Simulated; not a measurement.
# Dielectric response of CaF2 (110) films, part 2 of 3

Aim: the electronic and static ε of fluorite CaF2 (110) from films of several thicknesses in a field.

Plane-wave DFT, PBEsol, built-in PAW.

So far. Step 13 (Atoms held, 15 atoms, units 5, field -0.05 V/Å): The dipole is -0.0330 e·Å, and the gap on the mesh 5.592 eV. Step 14 (Response with the atoms held, 15 atoms, units 5): The induced dipole is that of a conductor 5.66 Å thick.

## (15) Relaxation, 18 atoms, units 6

This step: plane-wave DFT, PBEsol, built-in PAW.

System of this step: CaF2 (110), 6 units. The cell holds 18 atoms: 6 Ca and 12 F. Its edges and angles: a = 3.861 Å, b = 5.460 Å, c = 27.652 Å, α = 90.0°, β = 90.0°, γ = 90.0°. It derives from CaF2 (fluorite CaF2). Vacuum lies along c.

Input file input.yaml:

```yaml
crystal:
  lattice:
    - [3.86080303, 0.0, 0.0]
    - [0.0, 5.46, 0.0]
    - [0.0, 0.0, 27.6520075632]
  atoms:
    - { symbol: Ca, position: [0.5, 0.5, 0.3254736561] }
    - { symbol: F, position: [0.0, 0.75, 0.3254736561] }
    - { symbol: F, position: [0.0, 0.25, 0.3254736561] }
    - { symbol: Ca, position: [0.0, 0.0, 0.3952841937] }
    - { symbol: F, position: [0.5, 0.25, 0.3952841937] }
    - { symbol: F, position: [0.5, 0.75, 0.3952841937] }
    - { symbol: Ca, position: [0.5, 0.5, 0.4650947312] }
    - { symbol: F, position: [0.0, 0.75, 0.4650947312] }
    - { symbol: F, position: [0.0, 0.25, 0.4650947312] }
    - { symbol: Ca, position: [0.0, 0.0, 0.5349052688] }
    - { symbol: F, position: [0.5, 0.25, 0.5349052688] }
    - { symbol: F, position: [0.5, 0.75, 0.5349052688] }
    - { symbol: Ca, position: [0.5, 0.5, 0.6047158063] }
    - { symbol: F, position: [0.0, 0.75, 0.6047158063] }
    - { symbol: F, position: [0.0, 0.25, 0.6047158063] }
    - { symbol: Ca, position: [0.0, 0.0, 0.6745263439] }
    - { symbol: F, position: [0.5, 0.25, 0.6745263439] }
    - { symbol: F, position: [0.5, 0.75, 0.6745263439] }
kpoints:
  mp_grid: { grid: [8, 6, 1] }
hamiltonian:
  xc: pbesol
scf:
  occupations: { method: fixed }
  convergence: { dr2_threshold: 1.0e-09 }
efield:
  axis: 3
  dipole_correction: true
  ramp_position: 0.97
  ramp_width: 0.06
relax:
  f_tol: 0.003
  max_steps: 100
output:
  write_potential: true
  write_density: true
  volumetric_format: npy
```

Started as:

```console
$ dft run input.yaml --threads 16 --pin off --max-ram 32768MiB --backend cpu --events-out ev --progress --plain --runs-dir out
```

Elapsed: 57 s, on 16 threads of Arm Neoverse V1, shared host; peak memory 4 GiB; 15 min of CPU time.

The steps of the relaxation:

```tsv
step	energy less that of the first step (eV)	largest force component (eV/Å)
1	0.0000	1.4271
2	-0.3513	0.3009
3	-0.4052	0.1495
4	-0.4157	0.0447
5	-0.4079	0.2185
6	-0.4162	0.0033
7	-0.4162	0.0012
```

Relaxation step 5 was tried and not accepted.

Forces are held to the 4 operations that the run works with; a distortion that breaks them can't arise in this run.

The atoms that moved most (Å):

```tsv
atom	dx	dy	dz	length
Ca1	0.000	0.000	0.242	0.242
Ca16	0.000	0.000	-0.242	0.242
F17	0.000	-0.078	-0.062	0.099
F18	0.000	0.078	-0.062	0.099
F2	0.000	-0.078	0.062	0.099
F3	0.000	0.078	0.062	0.099
F15	0.000	0.012	-0.064	0.065
F14	0.000	-0.012	-0.064	0.065
```

The relaxation took 7 steps and lowered the energy by 0.42 eV; the largest force on the free atoms ends at 0.0012 eV/Å.

The gap is 5.86 eV, with the valence edge 6.77 eV and the conduction edge 0.91 eV under the upper vacuum level.

## (16) The relaxed film, single point, 18 atoms, units 6

Input file input.yaml:

```yaml
crystal:
  lattice:
    - [3.86080303, 0.0, 0.0]
    - [0.0, 5.46, 0.0]
    - [0.0, 0.0, 27.6520075632]
  atoms:
    - { symbol: Ca, position: [0.5, 0.5, 0.3342187632] }
    - { symbol: F, position: [0.0, 0.7357901502, 0.327706176] }
    - { symbol: F, position: [0.0, 0.2642098498, 0.327706176] }
    - { symbol: Ca, position: [0.0, 0.0, 0.3932492129] }
    - { symbol: F, position: [0.5, 0.2477688798, 0.3976057817] }
    - { symbol: F, position: [0.5, 0.7522311202, 0.3976057817] }
    - { symbol: Ca, position: [0.5, 0.5, 0.467339139] }
    - { symbol: F, position: [0.0, 0.749018632, 0.465009709] }
    - { symbol: F, position: [0.0, 0.250981368, 0.465009709] }
    - { symbol: Ca, position: [0.0, 0.0, 0.532660865] }
    - { symbol: F, position: [0.5, 0.2490186322, 0.5349902889] }
    - { symbol: F, position: [0.5, 0.7509813678, 0.5349902889] }
    - { symbol: Ca, position: [0.5, 0.5, 0.6067507901] }
    - { symbol: F, position: [0.0, 0.7477688847, 0.6023942173] }
    - { symbol: F, position: [0.0, 0.2522311153, 0.6023942173] }
    - { symbol: Ca, position: [0.0, 0.0, 0.6657812387] }
    - { symbol: F, position: [0.5, 0.2357901487, 0.6722938227] }
    - { symbol: F, position: [0.5, 0.7642098513, 0.6722938227] }
kpoints:
  mp_grid: { grid: [8, 6, 1] }
hamiltonian:
  xc: pbesol
scf:
  occupations: { method: fixed }
  convergence: { dr2_threshold: 1.0e-09 }
efield:
  axis: 3
  dipole_correction: true
  ramp_position: 0.97
  ramp_width: 0.06
output:
  eigenvalues: true
  write_potential: true
  write_density: true
  volumetric_format: npy
```

It took 15 s on 16 threads; peak memory 4 GiB.

The gap is 5.86 eV, with the valence edge 6.77 eV and the conduction edge 0.91 eV under the upper vacuum level.

## (17) Single point, 18 atoms, units 6, field 0.05 V/Å

Changes to input.yaml since step 16:

```diff
@@ -30,3 +30,3 @@
   occupations: { method: fixed }
-  convergence: { dr2_threshold: 1.0e-09 }
+  convergence: { dr2_threshold: 1.0e-10 }
 efield:
@@ -36,4 +36,4 @@
   ramp_width: 0.06
+  amplitude: 0.05
 output:
-  eigenvalues: true
   write_potential: true
```

Wall time 16 s (16 threads); peak memory 3.9 GiB; 4 min of CPU time.

The dipole is 0.0392 e·Å, and the gap on the mesh 5.615 eV.

## (18) Single point, 18 atoms, units 6, field -0.05 V/Å

Changes to input.yaml since step 17:

```diff
@@ -36,3 +36,3 @@
   ramp_width: 0.06
-  amplitude: 0.05
+  amplitude: -0.05
 output:
```

The job ended after 15 s (16 threads; peak memory 4 GiB; 3.9 min of CPU time).

The dipole is -0.0392 e·Å, and the gap on the mesh 5.615 eV.

## (19) Response with the atoms held, 18 atoms, units 6

This step: plane-wave DFT, PBEsol, built-in PAW; response to a field along the normal, atoms held.

Local field over the applied field, running mean. From the potentials at -0.05 and 0.05 V/Å; running mean over 1.93 Å, taken twice. Table of local field over applied field by z:

```tsv
z (Å)	local field over applied field
4.5	1.000
5.0	0.999
5.5	0.997
6.0	0.989
6.5	0.969
7.0	0.920
7.5	0.834
8.0	0.716
8.5	0.592
9.0	0.492
9.5	0.431
10.0	0.411
10.5	0.414
11.0	0.424
11.5	0.434
12.0	0.437
12.5	0.435
13.0	0.431
13.5	0.428
14.0	0.428
14.5	0.430
15.0	0.434
15.5	0.437
16.0	0.435
16.5	0.427
17.0	0.416
17.5	0.410
18.0	0.421
18.5	0.469
19.0	0.558
19.5	0.678
20.0	0.801
20.5	0.898
21.0	0.958
21.5	0.985
22.0	0.995
22.5	0.999
23.0	1.000
```

The induced dipole is that of a conductor 6.73 Å thick.

## (20) Relaxing in the field, 18 atoms, units 6, field 0.05 V/Å

This step: plane-wave DFT, PBEsol, built-in PAW.

The same pair of relaxations in the field for this thickness.

Changes to input.yaml since step 18:

```diff
@@ -36,3 +36,6 @@
   ramp_width: 0.06
-  amplitude: -0.05
+  amplitude: 0.05
+relax:
+  f_tol: 0.0006
+  max_steps: 70
 output:
```

The job ended after 31 s (16 threads; peak memory 3.9 GiB; 7.9 min of CPU time).

No atom moved by 0.005 Å in the relaxation.

The relaxation took 4 steps and lowered the energy by 5.6e-4 eV; the largest force on the free atoms ends at 5.3e-4 eV/Å.

The dipole is 0.0614 e·Å, and the gap on the mesh 5.779 eV.

## (21) Relaxing in the field, 18 atoms, units 6, field -0.05 V/Å

Changes to input.yaml since step 20:

```diff
@@ -36,3 +36,3 @@
   ramp_width: 0.06
-  amplitude: 0.05
+  amplitude: -0.05
 relax:
```

The job ended after 31 s (16 threads; peak memory 3.9 GiB; 7.9 min of CPU time).

No atom moved by 0.005 Å in the relaxation.

The relaxation took 4 steps and lowered the energy by 5.6e-4 eV; the largest force on the free atoms ends at 5.3e-4 eV/Å.

The dipole is -0.0614 e·Å, and the gap on the mesh 5.779 eV.

## (22) Response with the atoms relaxed, 18 atoms, units 6

This step: plane-wave DFT, PBEsol, built-in PAW; response to a field along the normal, atoms relaxed.

Local field over the applied field, running mean. From the potentials at -0.05 and 0.05 V/Å; running mean over 1.93 Å, taken twice. Table of local field over applied field by z:

```tsv
z (Å)	local field over applied field
5	0.999
6	0.989
7	0.873
8	0.565
9	0.199
10	0.00164
11	0.0879
12	0.194
13	0.120
14	0.0754
15	0.162
16	0.206
17	0.0343
18	-0.0105
19	0.318
20	0.713
21	0.935
22	0.995
23	1.000
```

The induced dipole is that of a conductor 10.54 Å thick.

## (23) Relaxing the film, 21 atoms, units 7

This step: plane-wave DFT, PBEsol, built-in PAW.

System of this step: CaF2 (110), 7 units. The cell holds 21 atoms: 7 Ca and 14 F. Its edges and angles: a = 3.861 Å, b = 5.460 Å, c = 29.582 Å, α = 90.0°, β = 90.0°, γ = 90.0°. It derives from CaF2 (fluorite CaF2). Vacuum lies along c.

Input file input.yaml:

```yaml
crystal:
  lattice:
    - [3.86080303, 0.0, 0.0]
    - [0.0, 5.46, 0.0]
    - [0.0, 0.0, 29.5824090758]
  atoms:
    - { symbol: Ca, position: [0.5, 0.5, 0.3042348572] }
    - { symbol: F, position: [0.0, 0.75, 0.3042348572] }
    - { symbol: F, position: [0.0, 0.25, 0.3042348572] }
    - { symbol: Ca, position: [0.0, 0.0, 0.3694899048] }
    - { symbol: F, position: [0.5, 0.25, 0.3694899048] }
    - { symbol: F, position: [0.5, 0.75, 0.3694899048] }
    - { symbol: Ca, position: [0.5, 0.5, 0.4347449524] }
    - { symbol: F, position: [0.0, 0.75, 0.4347449524] }
    - { symbol: F, position: [0.0, 0.25, 0.4347449524] }
    - { symbol: Ca, position: [0.0, 0.0, 0.5] }
    - { symbol: F, position: [0.5, 0.25, 0.5] }
    - { symbol: F, position: [0.5, 0.75, 0.5] }
    - { symbol: Ca, position: [0.5, 0.5, 0.5652550476] }
    - { symbol: F, position: [0.0, 0.75, 0.5652550476] }
    - { symbol: F, position: [0.0, 0.25, 0.5652550476] }
    - { symbol: Ca, position: [0.0, 0.0, 0.6305100952] }
    - { symbol: F, position: [0.5, 0.25, 0.6305100952] }
    - { symbol: F, position: [0.5, 0.75, 0.6305100952] }
    - { symbol: Ca, position: [0.5, 0.5, 0.6957651428] }
    - { symbol: F, position: [0.0, 0.75, 0.6957651428] }
    - { symbol: F, position: [0.0, 0.25, 0.6957651428] }
kpoints:
  mp_grid: { grid: [8, 6, 1] }
hamiltonian:
  xc: pbesol
scf:
  occupations: { method: fixed }
  convergence: { dr2_threshold: 1.0e-09 }
efield:
  axis: 3
  dipole_correction: true
  ramp_position: 0.97
  ramp_width: 0.06
relax:
  f_tol: 0.003
  max_steps: 100
output:
  write_potential: true
  write_density: true
  volumetric_format: npy
```

The job ended after 62 s (16 threads; peak memory 4.8 GiB; 16 min of CPU time).

The steps of the relaxation:

```tsv
step	energy less that of the first step (eV)	largest force component (eV/Å)
1	0.0000	1.4270
2	-0.3452	0.3004
3	-0.4005	0.1280
4	-0.4075	0.0605
5	-0.4034	0.1463
6	-0.4083	0.0011
```

Relaxation step 5 was tried and not accepted.

Forces are held to the 4 operations that the run works with; a distortion that breaks them can't arise in this run.

The atoms that moved most (Å):

```tsv
atom	dx	dy	dz	length
Ca1	0.000	0.000	0.250	0.250
Ca19	0.000	0.000	-0.250	0.250
F20	0.000	-0.077	-0.076	0.108
F21	0.000	0.077	-0.076	0.108
F2	0.000	-0.077	0.076	0.108
F3	0.000	0.077	0.076	0.108
F18	0.000	0.012	-0.074	0.075
F17	0.000	-0.012	-0.074	0.075
```

The relaxation took 6 steps and lowered the energy by 0.41 eV; the largest force on the free atoms ends at 0.0011 eV/Å.

The gap is 5.85 eV, with the valence edge 6.74 eV and the conduction edge 0.89 eV under the upper vacuum level.

## (24) Single point on the relaxed film, 21 atoms, units 7

Input file input.yaml:

```yaml
crystal:
  lattice:
    - [3.86080303, 0.0, 0.0]
    - [0.0, 5.46, 0.0]
    - [0.0, 0.0, 29.5824090758]
  atoms:
    - { symbol: Ca, position: [0.5, 0.5, 0.3126693007] }
    - { symbol: F, position: [0.0, 0.735832279, 0.3068063849] }
    - { symbol: F, position: [0.0, 0.264167721, 0.3068063849] }
    - { symbol: Ca, position: [0.0, 0.0, 0.3683334398] }
    - { symbol: F, position: [0.5, 0.247825144, 0.3719796096] }
    - { symbol: F, position: [0.5, 0.752174856, 0.3719796096] }
    - { symbol: Ca, position: [0.5, 0.5, 0.4365440456] }
    - { symbol: F, position: [0.0, 0.7492910732, 0.4353351395] }
    - { symbol: F, position: [0.0, 0.2507089268, 0.4353351395] }
    - { symbol: Ca, position: [0.0, 0.0, 0.5000000003] }
    - { symbol: F, position: [0.5, 0.2489251752, 0.5000000001] }
    - { symbol: F, position: [0.5, 0.7510748248, 0.5000000001] }
    - { symbol: Ca, position: [0.5, 0.5, 0.5634559548] }
    - { symbol: F, position: [0.0, 0.7492910727, 0.5646648601] }
    - { symbol: F, position: [0.0, 0.2507089273, 0.5646648601] }
    - { symbol: Ca, position: [0.0, 0.0, 0.6316665607] }
    - { symbol: F, position: [0.5, 0.2478251442, 0.6280203903] }
    - { symbol: F, position: [0.5, 0.7521748558, 0.6280203903] }
    - { symbol: Ca, position: [0.5, 0.5, 0.6873306993] }
    - { symbol: F, position: [0.0, 0.7358322791, 0.6931936149] }
    - { symbol: F, position: [0.0, 0.2641677209, 0.6931936149] }
kpoints:
  mp_grid: { grid: [8, 6, 1] }
hamiltonian:
  xc: pbesol
scf:
  occupations: { method: fixed }
  convergence: { dr2_threshold: 1.0e-09 }
efield:
  axis: 3
  dipole_correction: true
  ramp_position: 0.97
  ramp_width: 0.06
output:
  eigenvalues: true
  write_potential: true
  write_density: true
  volumetric_format: npy
```

Wall time 18 s (16 threads); peak memory 4.8 GiB; 4.6 min of CPU time.

The gap is 5.85 eV, with the valence edge 6.74 eV and the conduction edge 0.89 eV under the upper vacuum level.

## (25) Atoms held, 21 atoms, units 7, field 0.05 V/Å

Changes to input.yaml since step 24:

```diff
@@ -33,3 +33,3 @@
   occupations: { method: fixed }
-  convergence: { dr2_threshold: 1.0e-09 }
+  convergence: { dr2_threshold: 1.0e-10 }
 efield:
@@ -39,4 +39,4 @@
   ramp_width: 0.06
+  amplitude: 0.05
 output:
-  eigenvalues: true
   write_potential: true
```

Elapsed: 20 s, on 16 threads; peak memory 4.8 GiB; 5.2 min of CPU time.

The dipole is 0.0455 e·Å, and the gap on the mesh 5.549 eV.

## (26) Single point, 21 atoms, units 7, field -0.05 V/Å

Changes to input.yaml since step 25:

```diff
@@ -39,3 +39,3 @@
   ramp_width: 0.06
-  amplitude: 0.05
+  amplitude: -0.05
 output:
```

Run time: 20 s. Hardware: 16 threads; peak memory 4.8 GiB.

The dipole is -0.0455 e·Å, and the gap on the mesh 5.549 eV.

## (27) Response with the atoms held, 21 atoms, units 7

This step: plane-wave DFT, PBEsol, built-in PAW; response to a field along the normal, atoms held.

Local field over the applied field, running mean. From the potentials at -0.05 and 0.05 V/Å; running mean over 1.93 Å, taken twice. Local field over applied field against z:

```tsv
z (Å)	local field over applied field
4.5	1.000
5.0	0.999
5.5	0.997
6.0	0.990
6.5	0.970
7.0	0.922
7.5	0.836
8.0	0.719
8.5	0.595
9.0	0.494
9.5	0.432
10.0	0.412
10.5	0.414
11.0	0.423
11.5	0.432
12.0	0.436
12.5	0.435
13.0	0.432
13.5	0.430
14.0	0.430
14.5	0.430
15.0	0.430
15.5	0.430
16.0	0.430
16.5	0.432
17.0	0.434
17.5	0.436
18.0	0.433
18.5	0.425
19.0	0.415
19.5	0.411
20.0	0.426
20.5	0.481
21.0	0.576
21.5	0.698
22.0	0.819
22.5	0.911
23.0	0.964
23.5	0.988
24.0	0.996
24.5	0.999
25.0	1.000
```

The induced dipole is that of a conductor 7.82 Å thick.

## (28) Relaxation, 27 atoms, units 9

This step: plane-wave DFT, PBEsol, built-in PAW.

System of this step: CaF2 (110), 9 units. The cell holds 27 atoms: 9 Ca and 18 F. Cell: a = 3.861 Å, b = 5.460 Å, c = 33.443 Å, α = 90.0°, β = 90.0°, γ = 90.0°. It derives from CaF2 (fluorite CaF2). Vacuum lies along c.

Input file input.yaml:

```yaml
crystal:
  lattice:
    - [3.86080303, 0.0, 0.0]
    - [0.0, 5.46, 0.0]
    - [0.0, 0.0, 33.4432121011]
  atoms:
    - { symbol: Ca, position: [0.5, 0.5, 0.2691129062] }
    - { symbol: F, position: [0.0, 0.75, 0.2691129062] }
    - { symbol: F, position: [0.0, 0.25, 0.2691129062] }
    - { symbol: Ca, position: [0.0, 0.0, 0.3268346796] }
    - { symbol: F, position: [0.5, 0.25, 0.3268346796] }
    - { symbol: F, position: [0.5, 0.75, 0.3268346796] }
    - { symbol: Ca, position: [0.5, 0.5, 0.3845564531] }
    - { symbol: F, position: [0.0, 0.75, 0.3845564531] }
[... 15 atom lines left out ...]
    - { symbol: F, position: [0.5, 0.75, 0.6731653204] }
    - { symbol: Ca, position: [0.5, 0.5, 0.7308870938] }
    - { symbol: F, position: [0.0, 0.75, 0.7308870938] }
    - { symbol: F, position: [0.0, 0.25, 0.7308870938] }
kpoints:
  mp_grid: { grid: [8, 6, 1] }
hamiltonian:
  xc: pbesol
scf:
  occupations: { method: fixed }
  convergence: { dr2_threshold: 1.0e-09 }
efield:
  axis: 3
  dipole_correction: true
  ramp_position: 0.97
  ramp_width: 0.06
relax:
  f_tol: 0.003
  max_steps: 100
output:
  write_potential: true
  write_density: true
  volumetric_format: npy
```

Run time: 1.7 min. Hardware: 16 threads; peak memory 6.8 GiB; 27 min of CPU time.

The relaxation took 6 steps and lowered the energy by 0.42 eV; the largest force on the free atoms ends at 8.0e-4 eV/Å.

The gap is 5.86 eV, with the valence edge 6.75 eV and the conduction edge 0.89 eV under the upper vacuum level.

## (29) Single point on the relaxed film, 27 atoms, units 9

Input file input.yaml:

```yaml
crystal:
  lattice:
    - [3.86080303, 0.0, 0.0]
    - [0.0, 5.46, 0.0]
    - [0.0, 0.0, 33.4432121011]
  atoms:
    - { symbol: Ca, position: [0.5, 0.5, 0.2773714757] }
    - { symbol: F, position: [0.0, 0.7358242604, 0.2721329264] }
    - { symbol: F, position: [0.0, 0.2641757396, 0.2721329264] }
    - { symbol: Ca, position: [0.0, 0.0, 0.3265051441] }
    - { symbol: F, position: [0.5, 0.2478070866, 0.3298257553] }
    - { symbol: F, position: [0.5, 0.7521929134, 0.3298257553] }
    - { symbol: Ca, position: [0.5, 0.5, 0.3870751133] }
    - { symbol: F, position: [0.0, 0.7492108795, 0.3857985835] }
[... 15 atom lines left out ...]
    - { symbol: F, position: [0.5, 0.7521929164, 0.6701742462] }
    - { symbol: Ca, position: [0.5, 0.5, 0.7226285235] }
    - { symbol: F, position: [0.0, 0.7358242602, 0.7278670734] }
    - { symbol: F, position: [0.0, 0.2641757398, 0.7278670734] }
kpoints:
  mp_grid: { grid: [8, 6, 1] }
hamiltonian:
  xc: pbesol
scf:
  occupations: { method: fixed }
  convergence: { dr2_threshold: 1.0e-09 }
efield:
  axis: 3
  dipole_correction: true
  ramp_position: 0.97
  ramp_width: 0.06
output:
  eigenvalues: true
  write_potential: true
  write_density: true
  volumetric_format: npy
```

Wall time 29 s (16 threads); peak memory 6.8 GiB; 7.4 min of CPU time.

The gap is 5.86 eV, with the valence edge 6.75 eV and the conduction edge 0.89 eV under the upper vacuum level.

## (30) Atoms held, 27 atoms, units 9, field 0.05 V/Å

Changes to input.yaml since step 29:

```diff
@@ -39,3 +39,3 @@
   occupations: { method: fixed }
-  convergence: { dr2_threshold: 1.0e-09 }
+  convergence: { dr2_threshold: 1.0e-10 }
 efield:
@@ -45,4 +45,4 @@
   ramp_width: 0.06
+  amplitude: 0.05
 output:
-  eigenvalues: true
   write_potential: true
```

Elapsed: 32 s, on 16 threads; peak memory 6.8 GiB.

The dipole is 0.0582 e·Å, and the gap on the mesh 5.473 eV.

## (31) Atoms held, 27 atoms, units 9, field -0.05 V/Å

Changes to input.yaml since step 30:

```diff
@@ -45,3 +45,3 @@
   ramp_width: 0.06
-  amplitude: 0.05
+  amplitude: -0.05
 output:
```

The job ended after 32 s (16 threads; peak memory 6.8 GiB; 8.4 min of CPU time).

The dipole is -0.0582 e·Å, and the gap on the mesh 5.473 eV.

(Part 2 of 3 ends here.)

[Logs are printed without paths, hosts, clocks, repeated set-up lines and the standing remarks that a program may print on its own settings, such as how far it seeks lower states.]

[Hosts, paths, dates, database ids (printed as entryN), source tags and the programs' standing remarks are cut or masked in the printed files.]

[Maps of the electrostatic potential energy from the program leave out the sawtooth potential of an applied field or a dipole correction, so their vacuum need not be flat; planar profiles and work functions include it.]
